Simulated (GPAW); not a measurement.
**Work function of CrSi2As4 monolayer at several levels**

Wanted: work functions and dipole of CrSi2As4 monolayer, with the cost of each level.

Calculated with GPAW 26.7.0; GPAW, PAW setups; layer in a repeated cell with vacuum, relaxation of atoms and in-plane cell, in the first sound run; inputs show where later runs differ.

## (1) Set-up

The cell holds 7 atoms: 4 As, 2 Si and 1 Cr. Its edges and angles: a = 3.630 Å, b = 3.630 Å, c = 26.408 Å, α = 90.0°, β = 90.0°, γ = 120.0°. Vacuum lies along c.

## (2) Relaxation

Forces are removed first; all later runs use this geometry.

run.py

```python
import json
import numpy as np
from ase import Atoms
from ase.filters import FrechetCellFilter
from ase.optimize import BFGS
from gpaw import GPAW, PW

slab = Atoms(
    ['As', 'Si', 'As', 'Cr', 'As', 'Si', 'As'],
    positions=[
        [0.00000, 0.00000, 9.00000],
        [-0.00000, 2.09578, 9.76197],
        [-0.00000, 2.09578, 11.99197],
        [0.00000, 0.00000, 13.20397],
        [-0.00000, 2.09578, 14.41597],
        [-0.00000, 2.09578, 16.64597],
        [0.00000, 0.00000, 17.40794]],
    cell=[[3.63, 0.0, 0.0], [-1.815, 3.14367, 0.0], [0.0, 0.0, 26.4079]],
    pbc=[True, True, True])

slab.calc = GPAW(mode=PW(600), xc='PBE', kpts={'size': (9, 9, 1), 'gamma': True},
                 occupations={'name': 'fermi-dirac', 'width': 0.05}, nbands='200%',
                 convergence={'density': 1e-05}, maxiter=200,
                 symmetry={'tolerance': 1e-3}, txt='slab.txt')
result = {}
# The in-plane cell is free; stress needs a cell that repeats along all three vectors
path = []
opt = BFGS(FrechetCellFilter(slab, mask=[1, 1, 0, 0, 0, 1]), maxstep=0.2)
opt.attach(lambda: path.append((slab.get_potential_energy(), slab.positions.tolist(), slab.get_forces().tolist())))
result['relaxed'] = bool(opt.run(fmax=0.02, steps=45))
result['path'] = path
result['cell'] = slab.cell.tolist()
print('in-plane lattice', slab.cell.cellpar().round(4)[[0, 1, 5]])
energy = slab.get_potential_energy()
fermi = slab.calc.get_fermi_level()
v = slab.calc.get_electrostatic_potential().mean((0, 1)) - fermi
n = slab.calc.get_pseudo_density().mean((0, 1))
L = slab.cell[2, 2]
z = np.arange(len(v)) * L / len(v)
low, high = slab.positions[:, 2].min(), slab.positions[:, 2].max()
below, above = np.interp([low - 6.8, high + 6.8], z, v)
slopes = [np.interp(x, z, np.gradient(v, z)) for x in (low - 6.8, high + 6.8)]
eps = np.array([[slab.calc.get_eigenvalues(k, s) for k in range(len(slab.calc.get_ibz_k_points()))]
                for s in range(slab.calc.get_number_of_spins())]) - fermi
top, bottom = eps[eps < 0].max(), eps[eps > 0].min()
dipole = slab.get_dipole_moment()[2]
print(f'energy {energy:.4f} eV, Fermi level {fermi:.4f} eV, dipole {dipole:.5f} e A')
print(f'potential 6.8 A off the faces, from the Fermi level: lower {below:.4f} eV, upper {above:.4f} eV')
print(f'slope of the potential there: lower {slopes[0]:.5f}, upper {slopes[1]:.5f} eV/A')
print(f'nearest levels on the mesh: {top:.4f} and {bottom:.4f} eV')
print('magnetic moment', round(slab.get_magnetic_moment(), 3))
result.update(energy=energy, fermi=fermi, dipole=dipole, below=below, above=above, slopes=slopes, edges=[top, bottom],
              z=z.tolist(), v=v.tolist(), n=n.tolist(), positions=slab.positions.tolist(),
              forces=slab.get_forces(apply_constraint=False).tolist(), moments=slab.get_magnetic_moments().tolist())
json.dump(result, open('result.json', 'w'))
```

Launch:

```
$ OMP_NUM_THREADS=1 OPENBLAS_NUM_THREADS=1 python run.py
```

Log:

```text
Step          Energy          fmax
BFGS:    0      -36.752096        3.358868
BFGS:    1      -37.120065        2.947854
BFGS:    2      -37.890577        2.509050
BFGS:    3      -38.140741        2.473830
BFGS:    4      -38.526508        1.585288
BFGS:    5      -38.711049        0.977404
BFGS:    6      -38.835180        0.865430
BFGS:    7      -38.883570        0.581637
BFGS:    8      -38.918200        0.507477
BFGS:    9      -38.949023        0.444367
BFGS:   10      -38.969841        0.490892
BFGS:   11      -38.987989        0.580808
BFGS:   12      -39.010674        0.445527
BFGS:   13      -39.022918        0.165561
BFGS:   14      -39.025573        0.049748
BFGS:   15      -39.025871        0.003869
in-plane lattice [  3.5714   3.5714 120.    ]
energy -39.0247 eV, Fermi level 0.5652 eV, dipole 0.00080 e A
potential 6.8 A off the faces, from the Fermi level: lower 4.7551 eV, upper 4.7536 eV
slope of the potential there: lower 0.00046, upper 0.00053 eV/A
nearest levels on the mesh: -0.1713 and 0.1433 eV
magnetic moment 0.0
```

Elapsed: 27 min, on 1 thread of Arm Neoverse V2, shared host; peak memory 0.61 GiB.

This run has no spin polarisation, although Cr can carry a moment.

Numbers from this step:

```yaml
dipole_along_the_normal: 7.99e-4 e·Å
levels_nearest_the_fermi_level_on_the_mesh: -0.1713, 0.1433 eV from the Fermi level
```

The electrostatic potential energy of an electron (without an applied field's), less the Fermi level, planar mean by z:

```tsv
z (Å)	electrostatic potential energy of an electron (without an applied field's), less the Fermi level, planar mean (eV)
0.0	4.75
0.5	4.75
1.0	4.75
1.5	4.76
2.0	4.76
2.5	4.76
3.0	4.76
3.5	4.76
4.0	4.76
4.5	4.76
5.0	4.75
5.5	4.74
6.0	4.68
6.5	4.45
7.0	3.51
7.5	-0.161
8.0	-10.6
8.5	-13.5
9.0	-9.74
9.5	-11.3
10.0	-3.03
10.5	1.55
11.0	-0.0765
11.5	-9.29
12.0	-12.0
12.5	-5.21
13.0	-9.87
13.5	-8.66
14.0	-5.64
14.5	-13.2
15.0	-7.16
15.5	0.729
16.0	1.17
16.5	-4.56
17.0	-11.8
17.5	-9.53
18.0	-14.6
18.5	-8.32
19.0	0.911
19.5	3.79
20.0	4.52
20.5	4.69
21.0	4.74
21.5	4.75
22.0	4.75
22.5	4.75
23.0	4.75
23.5	4.75
24.0	4.75
24.5	4.75
25.0	4.75
25.5	4.75
26.0	4.75
```

The pseudo valence density, planar mean oscillates, so the rows of the table below give means over windows of 1 Å about each position, cut where the curve ends. Its maxima inside the range that stand out by 2 % of the span (Å: e/Å³): 7.9: 0.261, 8.8: 0.407, 11.4: 0.250, 12.3: 0.371, 13.2: 0.466, 14.1: 0.371, 15.0: 0.250, 17.6: 0.407, 18.5: 0.261. Its minima: 8.3: 0.188, 10.6: 0.131, 11.8: 0.170, 12.7: 0.361, 13.7: 0.361, 14.6: 0.170, 15.8: 0.131, 18.1: 0.188.

Pseudo valence density, planar mean against z; means over each step:

```tsv
z (Å)	pseudo valence density, planar mean (e/Å³)
4	1.7e-5
5	2.7e-4
6	0.00454
7	0.0696
8	0.231
9	0.328
10	0.165
11	0.188
12	0.272
13	0.409
14	0.342
15	0.212
16	0.146
17	0.255
18	0.286
19	0.154
20	0.0146
21	8.7e-4
22	5.2e-5
23	3.3e-6
```

The relaxation lowered the energy of the cell by 2.29 eV (energies extrapolated to zero smearing; the optimiser's log prints free energies). The largest force left on a free atom is 0.0039 eV/Å.

## (3) The slab's potential

With the geometry fixed, the planar mean of the potential gives the vacuum level on each side.

This step: GPAW, PAW setups; slab in vacuum (GPAW 26.7.0).

The cell differs from the one that the last finished run ended in (c 26.408 → 27.866 Å).

Changes to run.py since step 2:

```diff
@@ -3,4 +3,2 @@
 from ase import Atoms
-from ase.filters import FrechetCellFilter
-from ase.optimize import BFGS
 from gpaw import GPAW, PW
@@ -11,24 +9,17 @@
         [0.00000, 0.00000, 9.00000],
-        [-0.00000, 2.09578, 9.76197],
-        [-0.00000, 2.09578, 11.99197],
-        [0.00000, 0.00000, 13.20397],
-        [-0.00000, 2.09578, 14.41597],
-        [-0.00000, 2.09578, 16.64597],
-        [0.00000, 0.00000, 17.40794]],
-    cell=[[3.63, 0.0, 0.0], [-1.815, 3.14367, 0.0], [0.0, 0.0, 26.4079]],
-    pbc=[True, True, True])
+        [0.00000, 2.06194, 10.14505],
+        [-0.00000, 2.06194, 12.53175],
+        [-0.00000, -0.00000, 13.93291],
+        [-0.00000, 2.06194, 15.33408],
+        [-0.00000, 2.06194, 17.72078],
+        [0.00000, 0.00000, 18.86583]],
+    cell=[[3.5714, 0.0, 0.0], [-1.7857, 3.09292, 0.0], [0.0, 0.0, 27.8658]],
+    pbc=[True, True, False])
 
-slab.calc = GPAW(mode=PW(600), xc='PBE', kpts={'size': (9, 9, 1), 'gamma': True},
+slab.calc = GPAW(mode=PW(400), xc='PBE', kpts={'size': (9, 9, 1), 'gamma': True},
                  occupations={'name': 'fermi-dirac', 'width': 0.05}, nbands='200%',
                  convergence={'density': 1e-05}, maxiter=200,
+                 poissonsolver={'dipolelayer': 'xy'},
                  symmetry={'tolerance': 1e-3}, txt='slab.txt')
 result = {}
-# The in-plane cell is free; stress needs a cell that repeats along all three vectors
-path = []
-opt = BFGS(FrechetCellFilter(slab, mask=[1, 1, 0, 0, 0, 1]), maxstep=0.2)
-opt.attach(lambda: path.append((slab.get_potential_energy(), slab.positions.tolist(), slab.get_forces().tolist())))
-result['relaxed'] = bool(opt.run(fmax=0.02, steps=45))
-result['path'] = path
-result['cell'] = slab.cell.tolist()
-print('in-plane lattice', slab.cell.cellpar().round(4)[[0, 1, 5]])
 energy = slab.get_potential_energy()
```

Log:

```text
energy -38.9895 eV, Fermi level 0.2877 eV, dipole 0.00058 e A
potential 6.8 A off the faces, from the Fermi level: lower 4.7583 eV, upper 4.7488 eV
slope of the potential there: lower -0.00005, upper 0.00005 eV/A
nearest levels on the mesh: -0.1713 and 0.1432 eV
magnetic moment 0.0
```

Wall time 58 s (1 thread); peak memory 0.25 GiB.

Numbers from this step:

```yaml
dipole_along_the_normal: 5.79e-4 e·Å
levels_nearest_the_fermi_level_on_the_mesh: -0.1713, 0.1432 eV from the Fermi level
upper_work_function: 4.749 eV
lower_work_function: 4.758 eV
```

The electrostatic potential energy of an electron (without an applied field's), less the Fermi level, planar mean oscillates, so the rows of the table below give means over windows of 1.75 Å about each position, cut where the curve ends. Its maxima inside the range that stand out by 2 % of the span (Å: eV): 9.6: -9.54, 11.4: 1.75, 13.2: -5.25, 14.7: -5.25, 16.5: 1.75, 18.3: -9.55. Its minima: 9.1: -15.0, 10.1: -11.9, 12.6: -13.6, 13.9: -11.3, 15.3: -13.6, 17.8: -11.9, 18.8: -15.0.

The electrostatic potential energy of an electron (without an applied field's), less the Fermi level, planar mean by z; means over each step:

```tsv
z (Å)	electrostatic potential energy of an electron (without an applied field's), less the Fermi level, planar mean (eV)
0.88	4.76
2.62	4.76
4.38	4.76
6.12	4.73
7.88	0.828
9.62	-11.5
11.38	-1.66
13.12	-9.35
14.88	-9.13
16.62	-1.68
18.38	-11.6
20.12	1.89
21.88	4.73
23.62	4.75
25.38	4.75
27.12	4.75
```

The pseudo valence density, planar mean oscillates, so the rows of the table below give means over windows of 1 Å about each position, cut where the curve ends. Its maxima inside the range that stand out by 2 % of the span (Å: e/Å³): 8.7: 0.258, 9.5: 0.406, 12.2: 0.249, 14.0: 0.454, 15.7: 0.249, 18.4: 0.406, 19.2: 0.258. Its minima: 8.9: 0.194, 11.1: 0.132, 12.6: 0.185, 15.3: 0.185, 16.7: 0.132, 19.0: 0.194.

Pseudo valence density, planar mean against z; means over each step:

```tsv
z (Å)	pseudo valence density, planar mean (e/Å³)
5	3.6e-5
6	6.0e-4
7	0.0102
8	0.123
9	0.268
10	0.284
11	0.150
12	0.206
13	0.317
14	0.412
15	0.292
16	0.199
17	0.156
18	0.309
19	0.249
20	0.0954
21	0.00693
22	4.0e-4
23	2.4e-5
```

The potential is flat to 5.5e-5 eV/Å where it is read, so the vacuum is wide enough.

## (4) Self-consistent run: xc = "RPBE"

The same geometry under RPBE, to see how far the functional moves the levels against the vacuum.

Changes to run.py since step 3:

```diff
@@ -18,3 +18,3 @@
 
-slab.calc = GPAW(mode=PW(400), xc='PBE', kpts={'size': (9, 9, 1), 'gamma': True},
+slab.calc = GPAW(mode=PW(400), xc='RPBE', kpts={'size': (9, 9, 1), 'gamma': True},
                  occupations={'name': 'fermi-dirac', 'width': 0.05}, nbands='200%',
```

Log:

```text
energy -36.4898 eV, Fermi level 0.3936 eV, dipole 0.00058 e A
potential 6.8 A off the faces, from the Fermi level: lower 4.6552 eV, upper 4.6458 eV
slope of the potential there: lower -0.00005, upper 0.00006 eV/A
nearest levels on the mesh: -0.1743 and 0.1475 eV
magnetic moment 0.0
```

Elapsed: 57 s, on 1 thread; peak memory 0.25 GiB.

Numbers from this step:

```yaml
levels_nearest_the_fermi_level_on_the_mesh: -0.1743, 0.1475 eV from the Fermi level
upper_work_function: 4.646 eV
lower_work_function: 4.655 eV
```

The electrostatic potential energy of an electron (without an applied field's), less the Fermi level, planar mean oscillates, so the rows of the table below give means over windows of 1.75 Å about each position, cut where the curve ends. Its maxima inside the range that stand out by 2 % of the span (Å: eV): 9.6: -9.65, 11.4: 1.65, 13.2: -5.36, 14.7: -5.36, 16.5: 1.64, 18.3: -9.66. Its minima: 9.1: -15.1, 10.1: -12.0, 12.6: -13.7, 13.9: -11.4, 15.3: -13.7, 17.8: -12.0, 18.8: -15.1.

Electrostatic potential energy of an electron (without an applied field's), less the Fermi level, planar mean against z; means over each step:

z (Å), electrostatic potential energy of an electron (without an applied field's), less the Fermi level, planar mean (eV) and a bar from the least value:
```
     0.88        4.7 ##############################
     2.62        4.7 ##############################
     4.38        4.7 ##############################
     6.12        4.6 ##############################
     7.88        0.7 #######################
     9.62      -11.6 
    11.38       -1.8 ##################
    13.12       -9.5 ####
    14.88       -9.2 #####
    16.62       -1.8 ##################
    18.38      -11.7 
    20.12        1.8 #########################
    21.88        4.6 ##############################
    23.62        4.6 ##############################
    25.38        4.6 ##############################
    27.12        4.6 ##############################
```

The pseudo valence density, planar mean oscillates, so the rows of the table below give means over windows of 1 Å about each position, cut where the curve ends. Its maxima inside the range that stand out by 2 % of the span (Å: e/Å³): 8.7: 0.257, 9.5: 0.405, 12.2: 0.248, 14.0: 0.455, 15.7: 0.248, 18.4: 0.405, 19.2: 0.257. Its minima: 8.9: 0.194, 11.1: 0.133, 12.6: 0.185, 15.3: 0.185, 16.7: 0.133, 19.0: 0.194.

Pseudo valence density, planar mean against z; means over each step:

```tsv
z (Å)	pseudo valence density, planar mean (e/Å³)
5	3.9e-5
6	6.3e-4
7	0.0101
8	0.123
9	0.268
10	0.284
11	0.150
12	0.206
13	0.317
14	0.412
15	0.292
16	0.199
17	0.156
18	0.309
19	0.249
20	0.0955
21	0.00689
22	4.2e-4
23	2.6e-5
```

Force by atom:

```tsv
atom	x (eV/Å)	y (eV/Å)	z (eV/Å)	size
As1	0.000	0.000	-0.133	0.133
Si2	0.000	0.000	0.008	0.008
As3	0.000	0.000	-0.102	0.102
Cr4	0.000	0.000	0.000	0.000
As5	0.000	0.000	0.102	0.102
Si6	0.000	0.000	-0.008	0.008
As7	0.000	0.000	0.133	0.133
```

The upper face's work function is 4.646 eV, against 4.749 eV in the first plane-wave PBE run at this geometry.

## (5) Self-consistent run: xc = "LDA"

The same geometry under LDA, to see how far the functional moves the levels against the vacuum.

Changes to run.py since step 4:

```diff
@@ -18,3 +18,3 @@
 
-slab.calc = GPAW(mode=PW(400), xc='RPBE', kpts={'size': (9, 9, 1), 'gamma': True},
+slab.calc = GPAW(mode=PW(400), xc='LDA', kpts={'size': (9, 9, 1), 'gamma': True},
                  occupations={'name': 'fermi-dirac', 'width': 0.05}, nbands='200%',
```

Log:

```text
energy -43.8493 eV, Fermi level 0.0083 eV, dipole 0.00058 e A
potential 6.8 A off the faces, from the Fermi level: lower 5.0230 eV, upper 5.0136 eV
slope of the potential there: lower -0.00005, upper 0.00005 eV/A
nearest levels on the mesh: -0.1661 and 0.1351 eV
magnetic moment 0.0
```

Wall time 72 s (1 thread); peak memory 0.25 GiB.

This step gave:

```yaml
levels_nearest_the_fermi_level_on_the_mesh: -0.1661, 0.1351 eV from the Fermi level
upper_work_function: 5.014 eV
lower_work_function: 5.023 eV
```

The electrostatic potential energy of an electron (without an applied field's), less the Fermi level, planar mean oscillates, so the rows of the table below give means over windows of 1.75 Å about each position, cut where the curve ends. Its maxima inside the range that stand out by 2 % of the span (Å: eV): 9.6: -9.26, 11.4: 2.02, 13.2: -4.90, 14.7: -4.90, 16.5: 2.02, 18.3: -9.27. Its minima: 9.1: -14.7, 10.1: -11.6, 12.6: -13.2, 13.9: -11.0, 15.3: -13.2, 17.8: -11.6, 18.8: -14.7.

Table of electrostatic potential energy of an electron (without an applied field's), less the Fermi level, planar mean by z; means over each step:

z (Å), electrostatic potential energy of an electron (without an applied field's), less the Fermi level, planar mean (eV) and a bar from the least value:
```
     0.88        5.0 ##############################
     2.62        5.0 ##############################
     4.38        5.0 ##############################
     6.12        5.0 ##############################
     7.88        1.1 #######################
     9.62      -11.2 
    11.38       -1.4 ##################
    13.12       -9.0 ####
    14.88       -8.8 #####
    16.62       -1.4 ##################
    18.38      -11.3 
    20.12        2.2 #########################
    21.88        5.0 ##############################
    23.62        5.0 ##############################
    25.38        5.0 ##############################
    27.12        5.0 ##############################
```

The upper face's work function is 5.014 eV, against 4.749 eV in the first plane-wave PBE run at this geometry.

## (6) OptPBE vdW: xc = "optPBE-vdW"

The same geometry under optPBE-vdW, to see how far the functional moves the levels against the vacuum (the van der Waals functionals take revPBE setups).

Changes to run.py since step 5:

```diff
@@ -18,3 +18,3 @@
 
-slab.calc = GPAW(mode=PW(400), xc='LDA', kpts={'size': (9, 9, 1), 'gamma': True},
+slab.calc = GPAW(mode=PW(400), xc='optPBE-vdW', kpts={'size': (9, 9, 1), 'gamma': True},
                  occupations={'name': 'fermi-dirac', 'width': 0.05}, nbands='200%',
```

Log:

```text
energy -104.2956 eV, Fermi level 0.1587 eV, dipole 0.00058 e A
potential 6.8 A off the faces, from the Fermi level: lower 4.9820 eV, upper 4.9726 eV
slope of the potential there: lower -0.00005, upper 0.00006 eV/A
nearest levels on the mesh: -0.1732 and 0.1430 eV
magnetic moment 0.0
```

Run time: 67 s. Hardware: 1 thread; peak memory 0.47 GiB.

Numbers from this step:

```yaml
levels_nearest_the_fermi_level_on_the_mesh: -0.1732, 0.1430 eV from the Fermi level
upper_work_function: 4.973 eV
lower_work_function: 4.982 eV
```

The upper face's work function is 4.973 eV, against 4.749 eV in the first plane-wave PBE run at this geometry.

## (7) Self-consistent run: xc = "revPBE"

The same geometry under revPBE, to see how far the functional moves the levels against the vacuum.

Changes to run.py since step 6:

```diff
@@ -18,3 +18,3 @@
 
-slab.calc = GPAW(mode=PW(400), xc='optPBE-vdW', kpts={'size': (9, 9, 1), 'gamma': True},
+slab.calc = GPAW(mode=PW(400), xc='revPBE', kpts={'size': (9, 9, 1), 'gamma': True},
                  occupations={'name': 'fermi-dirac', 'width': 0.05}, nbands='200%',
```

Log:

```text
energy -36.8712 eV, Fermi level 0.3794 eV, dipole 0.00058 e A
potential 6.8 A off the faces, from the Fermi level: lower 4.6573 eV, upper 4.6479 eV
slope of the potential there: lower -0.00005, upper 0.00006 eV/A
nearest levels on the mesh: -0.1724 and 0.1460 eV
magnetic moment 0.0
```

Run time: 57 s. Hardware: 1 thread; peak memory 0.25 GiB.

Numbers from this step:

| Quantity | Value |
| --- | --- |
| levels nearest the Fermi level on the mesh | -0.1724, 0.1460 eV from the Fermi level |
| upper work function | 4.648 eV |
| lower work function | 4.657 eV |

The electrostatic potential energy of an electron (without an applied field's), less the Fermi level, planar mean oscillates, so the rows of the table below give means over windows of 1.75 Å about each position, cut where the curve ends. Its maxima inside the range that stand out by 2 % of the span (Å: eV): 9.6: -9.62, 11.4: 1.67, 13.2: -5.33, 14.7: -5.33, 16.5: 1.67, 18.3: -9.63. Its minima: 9.1: -15.1, 10.1: -12.0, 12.6: -13.7, 13.9: -11.4, 15.3: -13.7, 17.8: -12.0, 18.8: -15.1.

The electrostatic potential energy of an electron (without an applied field's), less the Fermi level, planar mean by z; means over each step:

```tsv
z (Å)	electrostatic potential energy of an electron (without an applied field's), less the Fermi level, planar mean (eV)
0.88	4.66
2.62	4.66
4.38	4.66
6.12	4.62
7.88	0.741
9.62	-11.6
11.38	-1.75
13.12	-9.43
14.88	-9.21
16.62	-1.76
18.38	-11.7
20.12	1.80
21.88	4.63
23.62	4.65
25.38	4.65
27.12	4.65
```

The upper face's work function is 4.648 eV, against 4.749 eV in the first plane-wave PBE run at this geometry.

[end of part 1 of 2]

[Logs are printed without paths, hosts, clocks, repeated set-up lines and the standing remarks that a program may print on its own settings, such as how far it seeks lower states.]

[Hosts, paths, dates, database ids (printed as entryN), source tags and the programs' standing remarks are cut or masked in the printed files.]
